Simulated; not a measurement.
# 2H-GdCl2 monolayer in a perpendicular field

Aim: how the 2H-GdCl2 monolayer screens a field along its normal, and what the field does to its bands. A positive field points along +c.

Main program and level: unnamed code; plane-wave DFT, PBE-D3(BJ), built-in PAW.

Report form: the programs' logs are mostly left out.

## (1) Set-up

The cell holds 3 atoms: 2 Cl and 1 Gd. Cell: a = 3.818 Å, b = 3.818 Å, c = 38.574 Å, α = 90.0°, β = 90.0°, γ = 120.0°. Vacuum lies along c.

## (2) Relaxing the slab

The starting cell is a guess, so the in-plane lattice and the atoms are relaxed first, with the slab cut off from its images along the normal.

File input.yaml:

```yaml
crystal:
  lattice:
    - [3.818496, 0.0, 0.0]
    - [-1.909248, 3.3069145402, 0.0]
    - [0.0, 0.0, 38.574281441]
  atoms:
    - { symbol: Cl, position: [0.3333333333, 0.6666666667, 0.4510777479] }
    - { symbol: Gd, position: [0.0, 0.0, 0.5], spin: 7.0 }
    - { symbol: Cl, position: [0.3333333333, 0.6666666667, 0.5489222521] }
  periodic: [true, true, false]
magnetization:
  spin_polarized: true
kpoints:
  mp_grid: { grid: [12, 12, 1] }
hamiltonian:
  xc: pbe
  dispersion: d3bj
scf:
  occupations: { method: fermi_dirac, width: 0.05 }
  convergence: { dr2_threshold: 1.0e-09 }
relax:
  f_tol: 0.004
  max_steps: 90
  cell: {}
output:
  write_potential: true
  write_density: true
  volumetric_format: npy
```

On the command line:

```console
dft run input.yaml --threads 2 --pin off --max-ram 3072MiB --backend cpu --events-out ev --progress --plain --runs-dir out
```

Run time: 3 min. Hardware: 2 threads of Arm Neoverse V1, shared host; peak memory 0.87 GiB.

Relaxation path:

| step | energy less that of the first step (eV) | largest force component (eV/Å) | volume (Å³) |
| --- | --- | --- | --- |
| 1 | 0.0000 | 0.9265 | 487.09 |
| 2 | -0.1716 | 0.1594 | 484.42 |
| 3 | -0.1782 | 0.0279 | 479.93 |
| 4 | -0.1795 | 0.0133 | 476.41 |
| 5 | -0.1797 | 0.0002 | 474.23 |
| 6* | -0.1795 | 0.0003 | 474.23 |

Relaxation steps marked * repeat the geometry before them on a plane-wave basis chosen anew for their cell, so energy and pressure can jump there.

The run keeps the 12 symmetry operations that it works with, so distortions that break them were not tested.

| cell as run | before | after | change |
| --- | --- | --- | --- |
| a (Å) | 3.818 | 3.768 | -1.3 % |
| b (Å) | 3.818 | 3.768 | -1.3 % |

The atoms that moved most (Å, along periodic axes as changes of fractional coordinates times the final cell, across vacuum about the mean position):

| atom | dx | dy | dz | length |
| --- | --- | --- | --- | --- |
| Cl3 | 0.000 | 0.000 | -0.156 | 0.156 |
| Cl1 | 0.000 | 0.000 | 0.156 | 0.156 |

Final coordinates:

```xyz
3
Lattice="3.7677 0.0000 0.0000 -1.8839 3.2630 0.0000 0.0000 0.0000 38.5743" Properties=species:S:1:pos:R:3
Cl    0.0000    2.1753   17.5564
Gd    0.0000    0.0000   19.2871
Cl    0.0000    2.1753   21.0179
```

Numbers from this step:

```
energy at zero smearing : -11497.9387 eV
total moment            : 7.778 μB
site moments            : 0.01052, 7.116, 0.01052 μB
```

Site moment by atom:

| atom | site moment (μB) |
| --- | --- |
| Cl1 | 0.01 |
| Gd2 | 7.12 |
| Cl3 | 0.01 |

The lattice constant a goes from 3.818 to 3.768 Å.

## (3) Atoms held, field 0

A sawtooth potential applies the field, turning back in the middle of the vacuum. With the dipole correction the typed value is the field outside the slab. The induced dipole is small, so the SCF threshold is tight.

The cell differs from the one that the last finished run ended in (c 38.574 → 21.462 Å).

File input.yaml:

```yaml
crystal:
  lattice:
    - [3.7677348871, 0.0, 0.0]
    - [-1.8838674435, 3.2629541269, 0.0]
    - [0.0, 0.0, 21.4615120563]
  atoms:
    - { symbol: Cl, position: [0.3333333333, 0.6666666667, 0.4193553547], spin: 0.01 }
    - { symbol: Gd, position: [0.0, 0.0, 0.5], spin: 7.12 }
    - { symbol: Cl, position: [0.3333333333, 0.6666666667, 0.5806446453], spin: 0.01 }
magnetization:
  spin_polarized: true
kpoints:
  mp_grid: { grid: [12, 12, 1] }
  band_path:
    path: [[0, 0, 0], [0.5, 0, 0], [0.33333333, 0.33333333, 0], [0, 0, 0]]
    npoints: 16
hamiltonian:
  xc: pbe
  dispersion: d3bj
scf:
  occupations: { method: fermi_dirac, width: 0.02585 }
  convergence: { dr2_threshold: 1.0e-10 }
efield:
  axis: 3
  dipole_correction: true
  ramp_position: 0.97
  ramp_width: 0.06
  amplitude: 0
output:
  dos: { projected: true, e_range: [-6, 5] }
  write_potential: true
  write_density: true
  volumetric_format: npy
  elf: true
```

Wall time 32 s (2 threads); peak memory 0.62 GiB; 63 s of CPU time.

Numbers from this step:

| Quantity | Value |
| --- | --- |
| energy at zero smearing | -11497.9375 eV |
| total moment | 7.809 μB |
| site moments | 0.01119, 7.139, 0.01119 μB |
| work function, upper face | 4.317 eV |
| dipole along the normal | -2.49e-7 e·Å |

Running mean over a fixed 2.5 Å (it still follows the layers) of the planar mean; the ramp of the sawtooth is left out. Electron's electrostatic potential energy less the Fermi level against z:

| z (Å) | electron's electrostatic potential energy less the Fermi level (eV) |
| --- | --- |
| 2.98 | 4.32 |
| 3.43 | 4.32 |
| 3.88 | 4.32 |
| 4.17 | 4.32 |
| 4.62 | 4.32 |
| 5.07 | 4.32 |
| 5.51 | 4.32 |
| 5.96 | 4.31 |
| 6.26 | 4.29 |
| 6.71 | 4.19 |
| 7.15 | 3.70 |
| 7.60 | 2.27 |
| 8.05 | 0.373 |
| 8.50 | -1.23 |
| 8.79 | -2.34 |
| 9.24 | -4.66 |
| 9.69 | -7.05 |
| 10.13 | -8.05 |
| 10.58 | -7.77 |
| 10.88 | -7.77 |
| 11.33 | -8.05 |
| 11.77 | -7.05 |
| 12.22 | -4.66 |
| 12.67 | -2.34 |
| 12.97 | -1.23 |
| 13.41 | 0.373 |
| 13.86 | 2.27 |
| 14.31 | 3.70 |
| 14.75 | 4.19 |
| 15.20 | 4.29 |
| 15.50 | 4.31 |
| 15.95 | 4.32 |
| 16.39 | 4.32 |
| 16.84 | 4.32 |
| 17.29 | 4.32 |
| 17.59 | 4.32 |
| 18.03 | 4.32 |
| 18.48 | 4.32 |

The density of states has structure finer than the step of the table below, so its rows give means over 0.2 eV, whole bins alone (the curve runs from -6 to 1.99 eV). Peaks (eV: height): total -5.28: 31.8, -5.09: 39.6, -4.95: 37.5, -4.46: 18.3, 0.12: 63.1, 0.18: 38.8, 0.26: 47.1; up -5.94: 5.99, -5.48: 8.13, -5.28: 24.7, -5.20: 14.0, -5.09: 38.5, -4.95: 35.3, -4.29: 10.9; down -4.90: 13.7, -4.46: 13.3, 0.12: 62.7, 0.18: 38.6, 0.26: 47.1.

The density of states by energy, zero at the Fermi level; means over each step; values in states/eV a cell:

| energy (eV) | total | up | down |
| --- | --- | --- | --- |
| -5.8 | 5.13 | 2.13 | 3.00 |
| -5.6 | 7.94 | 5.41 | 2.53 |
| -5.4 | 9.43 | 6.13 | 3.30 |
| -5.2 | 14.5 | 12.0 | 2.49 |
| -5.0 | 19.9 | 17.8 | 2.12 |
| -4.8 | 8.21 | 4.00 | 4.21 |
| -4.6 | 5.81 | 2.82 | 3.00 |
| -4.4 | 11.5 | 5.45 | 6.01 |
| -4.2 | 6.33 | 4.96 | 1.37 |
| -4.0 | 0.336 | 0.336 | 0 |
| -3.8 | 0 | 0 | 0 |
| -3.6 | 0 | 0 | 0 |
| -3.4 | 0 | 0 | 0 |
| -3.2 | 0 | 0 | 0 |
| -3.0 | 0 | 0 | 0 |
| -2.8 | 0 | 0 | 0 |
| -2.6 | 0 | 0 | 0 |
| -2.4 | 0 | 0 | 0 |
| -2.2 | 0 | 0 | 0 |
| -2.0 | 0 | 0 | 0 |
| -1.8 | 0 | 0 | 0 |
| -1.6 | 0 | 0 | 0 |
| -1.4 | 0 | 0 | 0 |
| -1.2 | 0 | 0 | 0 |
| -1.0 | 0 | 0 | 0 |
| -0.8 | 0 | 0 | 0 |
| -0.6 | 0.481 | 0.481 | 0 |
| -0.4 | 2.38 | 2.38 | 0 |
| -0.2 | 1.27 | 1.27 | 0 |
| 0.0 | 6.83 | 0.724 | 6.10 |
| 0.2 | 36.0 | 0.154 | 35.8 |
| 0.4 | 1.75 | 0 | 1.75 |
| 0.6 | 0 | 0 | 0 |
| 0.8 | 0 | 0 | 0 |
| 1.0 | 0.584 | 0 | 0.584 |
| 1.2 | 1.44 | 0 | 1.44 |
| 1.4 | 1.67 | 0 | 1.67 |
| 1.6 | 1.12 | 0.162 | 0.961 |
| 1.8 | 1.29 | 1.01 | 0.275 |

Projected DOS per atom over height of the atomic layer and energy from the Fermi level. Layers: Cl Gd Cl from below.

Ten even steps from '_' (0.0 states/eV) to '@' (13.4 states/eV), each cell a mean:
```
______
__..__
______
______
__**__
__##__
__..__
______
______
______
______
______
______
______
______
______
______
--..--
......
..@@..
::::::
..__..
```
Columns: height of the atomic layer (Å) from 9 to 12.5; rows upwards: energy from the Fermi level (eV) from -5.96 to 1.96.

Projected DOS per atom, spin up over height of the atomic layer and energy from the Fermi level. Layers: Cl Gd Cl from below.

Ten even steps from '_' (0.0 states/eV) to '@' (13.2 states/eV), each cell a mean:
```
______
______
______
______
______
______
__..__
______
______
______
______
______
______
______
______
______
______
......
__..__
__@@__
..::..
______
```
Columns: height of the atomic layer (Å) from 9 to 12.5; rows upwards: energy from the Fermi level (eV) from -5.96 to 1.96.

Projected DOS per atom, spin down over height of the atomic layer and energy from the Fermi level. Layers: Cl Gd Cl from below.

Ten even steps from '0' (0.0 states/eV) to '9' (9.9 states/eV), each cell a mean:
```
000
010
000
000
090
090
000
000
000
000
000
000
000
000
000
000
000
202
101
000
101
101
```
Columns: height of the atomic layer (Å) from 9 to 12.5; rows upwards: energy from the Fermi level (eV) from -5.96 to 1.96.

Deep bands are left out, so band numbers here count from the lowest band kept and differ from the log's. The electronic bands at the labelled points (eV, zero at the Fermi level; # counts the bands kept):

| point | up #14 | up #15 | up #16 | up #17 | down #7 | down #8 | down #9 | down #10 |
| --- | --- | --- | --- | --- | --- | --- | --- | --- |
| Γ | 0.20 | 1.60 | 1.67 | 1.67 | -0.02 | 0.17 | 0.17 | 0.24 |
| halfway | -0.33 | 2.17 | 2.47 | 2.47 | 0.07 | 0.14 | 0.16 | 0.16 |
| M | -0.54 | 2.77 | 3.38 | 3.84 | 0.08 | 0.13 | 0.15 | 0.20 |
| halfway | -0.27 | 2.87 | 3.18 | 3.70 | 0.09 | 0.12 | 0.13 | 0.19 |
| K | 0.10 | 2.41 | 3.32 | 3.57 | 0.09 | 0.11 | 0.11 | 0.15 |
| halfway | -0.34 | 1.99 | 2.70 | 3.03 | 0.09 | 0.11 | 0.14 | 0.18 |
| Γ | 0.20 | 1.60 | 1.67 | 1.67 | -0.02 | 0.17 | 0.17 | 0.24 |

Spin density in the ca plane at fractional y = 0.667, with atoms of Cl within 0.2 Å of it.

Ten even steps from '0' (-0.01 e/Å³) to '9' (0.10 e/Å³), each cell a mean:
```
11111111111111111111112588521111111111111111
11111111111111111111113699631111111111111111
11111111111111111111112588521111111111111111
11111111111111111111112355321111111111111111
11111111111111111111111222211111111111111111
11111111111111111111000111100011111111111111
11111111111111111121100011100112111111111111
11111111111111111111000111100011111111111111
11111111111111111111111233211111111111111111
11111111111111111111112355421111111111111111
```
Columns run along c (16.0 Å, from fractional 0.09 to 0.83 of the cell), rows up along a (3.8 Å). Atoms in or near the plane, at fractional coordinates: Cl at (0.42, 0.33), Cl at (0.58, 0.33).

Valence density in the ca plane at fractional y = 0.667, with atoms of Cl within 0.2 Å of it. It is the smooth field of the valence electrons, not physical close to the nuclei.

Ten even steps from '0' (0.0 e/Å³) to '9' (1.6 e/Å³), each cell a mean:
```
00000000000000000000000122100000000000000000
00000000000000000000000122100000000000000000
00000000000000000000000112100000000000000000
00000000000000000012221111112221000000000000
00000000000000000147762100125774100000000000
00000000000000000279895100159898200000000000
00000000000000000396396200159369300000000000
00000000000000000279994100149997200000000000
00000000000000000135652100124663100000000000
00000000000000000001111111111111000000000000
```
Columns run along c (16.0 Å, from fractional 0.09 to 0.83 of the cell), rows up along a (3.8 Å). Atoms in or near the plane, at fractional coordinates: Cl at (0.42, 0.33), Cl at (0.58, 0.33).

ELF in the ca plane at fractional y = 0.667, with atoms of Cl within 0.2 Å of it. It is the smooth field of the valence electrons, not physical close to the nuclei.

Ten even steps from '0' (0.00) to '9' (0.88), each cell a mean:
```
00000000000000000012210233201221100000000000
00000000000000000000000244200000000000000000
00000000000000000123320133102332100000000000
00000000000000013678873111137887631000000000
00000000000000136899997311379999863100000000
00000000000000147998789611598789974100000000
00000000000000248996479621698469985200000000
00000000000000147998799511599889974100000000
00000000000000125899997310279999853100000000
00000000000000012578862111126887521000000000
```
Columns run along c (16.0 Å, from fractional 0.09 to 0.83 of the cell), rows up along a (3.8 Å). Atoms in or near the plane, at fractional coordinates: Cl at (0.42, 0.33), Cl at (0.58, 0.33).

The work function of the upper face is 4.32 eV.

## (4) Atoms held, field 0.1 V/Å

Changes to input.yaml since step 3:

```diff
@@ -25,7 +25,6 @@
   dipole_correction: true
-  ramp_position: 0.97
-  ramp_width: 0.06
-  amplitude: 0
+  ramp_position: 0.9404
+  ramp_width: 0.1193
+  amplitude: 0.1
 output:
-  dos: { projected: true, e_range: [-6, 5] }
   write_potential: true
@@ -33,2 +32 @@
   volumetric_format: npy
-  elf: true
```

The job ended after 32 s (2 threads; peak memory 0.62 GiB).

The dipole is 0.0306 e·Å.

## (5) Atoms held, field -0.1 V/Å

Changes to input.yaml since step 4:

```diff
@@ -27,3 +27,3 @@
   ramp_width: 0.1193
-  amplitude: 0.1
+  amplitude: -0.1
 output:
```

Elapsed: 32 s, on 2 threads; peak memory 0.62 GiB; 63 s of CPU time.

The dipole is -0.0306 e·Å.

## (6) Response, atoms held

This step: plane-wave DFT, PBE-D3(BJ), built-in PAW; response to a field along the normal, atoms held.

The dipoles give the slope, and the difference of two potentials shows where the field is screened.

This step gave:

| Item | Value |
| --- | --- |
| equivalent conductor thickness p/(ε₀AE) | 4.511 Å |
| distance between the outer atoms | 3.462 Å |

Dipole of the cell against applied field:

| applied field (V/Å) | dipole of the cell (e·Å) |
| --- | --- |
| -0.1000 | -0.0306 |
| 0.0000 | -2.5e-7 |
| 0.1000 | 0.0306 |

The total moment stays at 7.81 μB for applied field from -0.1 to 0.1 V/Å.

Local field over the applied field, running mean. From the potentials at -0.1 and 0.1 V/Å; running mean over 2.5 Å. Table of local field over applied field by z:

z (Å), local field over applied field and a bar from the least value:
```
      4.5      1.000 ##############################
      5.0      0.999 ##############################
      5.5      0.996 ##############################
      6.0      0.986 #############################
      6.5      0.956 ############################
      7.0      0.882 ##########################
      7.5      0.751 #####################
      8.0      0.591 ###############
      8.5      0.430 #########
      9.0      0.297 ####
      9.5      0.210 #
     10.0      0.181 
     10.5      0.180 
     11.0      0.180 
     11.5      0.181 
     12.0      0.215 #
     12.5      0.305 #####
     13.0      0.442 ##########
     13.5      0.603 ###############
     14.0      0.763 #####################
     14.5      0.889 ##########################
     15.0      0.960 #############################
     15.5      0.987 ##############################
     16.0      0.996 ##############################
     16.5      0.999 ##############################
     17.0      1.000 ##############################
```

Electrons, planar mean, per unit field. Induced electron density against z:

| z (Å) | induced electron density (e/Å³ per V/Å) |
| --- | --- |
| 4.5 | 1.1e-6 |
| 5.0 | 4.1e-6 |
| 5.5 | 1.5e-5 |
| 6.0 | 5.5e-5 |
| 6.5 | 1.9e-4 |
| 7.0 | 5.9e-4 |
| 7.5 | 0.00166 |
| 8.0 | 0.00330 |
| 8.5 | 0.00269 |
| 9.0 | 9.1e-4 |
| 9.5 | -1.2e-4 |
| 10.0 | -4.6e-4 |
| 10.5 | 9.0e-5 |
| 11.0 | -1.0e-4 |
| 11.5 | 5.2e-4 |
| 12.0 | 2.5e-5 |
| 12.5 | -0.00101 |
| 13.0 | -0.00284 |
| 13.5 | -0.00320 |
| 14.0 | -0.00154 |
| 14.5 | -5.5e-4 |
| 15.0 | -1.7e-4 |
| 15.5 | -4.9e-5 |
| 16.0 | -1.4e-5 |
| 16.5 | -3.7e-6 |
| 17.0 | -1.0e-6 |

By hand: between -0.1 and 0.1 V/Å the dipole changes by 0.06130 e·Å, a slope of 0.3065 e·Å²/V. A perfect conductor of thickness t has p = ε₀AEt, so t = 180.95 × 0.3065 / 12.294 = 4.51 Å (e/ε₀ = 180.95 V·Å, A in Å²).

The induced dipole is that of a conductor 4.51 Å thick.

## (7) Summary of results

```
gap without field                          : none
work function, upper face                  : 4.32 eV
equivalent conductor thickness, atoms held : 4.51 Å
```

In words: The induced dipole equals that of a perfect conductor 4.51 Å thick, while the outer atoms lie 3.46 Å apart. There is no gap over 0.03 eV, with or without the field. For an open d or f shell that can be the fault of a semilocal functional without a Hubbard term. The magnetic order is the one reached from the typed start; other orders were not compared. Spin-orbit coupling is left out, which matters for the bands of elements this heavy.

[Logs are printed without paths, hosts, clocks, repeated set-up lines and the standing remarks that a program may print on its own settings, such as how far it seeks lower states.]

[Hosts, paths, dates, database ids (printed as entryN), source tags and the programs' standing remarks are cut or masked in the printed files.]

[Maps of the electrostatic potential energy from the program leave out the sawtooth potential of an applied field or a dipole correction, so their vacuum need not be flat; planar profiles and work functions include it.]

[The density of states shown here was stored with 400 of the rows of the run's finer table, so its peaks can read low, often by over a quarter, or be missed, and its means over a window can be off by a tenth or more.]
